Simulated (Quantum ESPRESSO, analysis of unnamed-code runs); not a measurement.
Records of electronic-structure calculations.

CaO (Fm-3m):Al_Ca (+1), modes by finite differences (Quantum ESPRESSO). The cell holds 64 atoms: 31 Ca, 32 O and 1 Al. Cell: a = 9.661 Å, b = 9.661 Å, c = 9.661 Å, α = 90.0°, β = 90.0°, γ = 90.0°. It derives from CaO. Nearest the centre at fractional (0.500, 0.500, 0.500): Al57 at 0.44 Å, O53 at 1.85 Å, O61 at 1.85 Å, O62 at 2.16 Å, O31 at 2.16 Å, O63 at 2.58 Å, O46 at 2.59 Å, Ca44 at 3.34 Å. The cell carries charge +1. The calculation used Quantum ESPRESSO plane-wave DFT, PBE, GBRV 1.5 PBE potentials; relaxation of all atoms of a defect supercell at fixed charge in a uniform background (and 2 further levels or steps) in Quantum ESPRESSO 7.5 and analysis of the unnamed code runs 0.2.0, with cutoff 612.256 eV, 260 bands, valence Al: 3.0, Ca: 10.0, O: 6.0 e, potential kinds Al: us, Ca: us, O: us in one of its runs. The atoms displaced is 5. The highest modes are 534, 521, 495, 461 cm⁻¹ and the highest mode lies on are 4 O atoms, share 0.95. It took 31 runs, 77 min in all on 4 MPI ranks of Arm Neoverse V1, shared host (the runs of this entry). The highest mode lies at 534 cm⁻¹, with a share of 0.95 on 4 O atoms. In the relaxed cell the nearest neighbours of O31 are Al57 at 1.87 Å, Ca27 at 2.43 Å and Ca19 at 2.43 Å. The cell carries charge +1 in a uniform background. The program's warnings: negative rho. Limits: harmonic modes at zero temperature, one cell at the zone centre, and PBE's own bond lengths, which move frequencies by a few per cent; hydrogen in a bridge or a short hydrogen bond is strongly anharmonic, and modes on the outer displaced atoms depend on the cut.

[Hosts, paths, dates, database ids (printed as entryN), source tags and the programs' standing remarks are cut or masked in the printed files.]
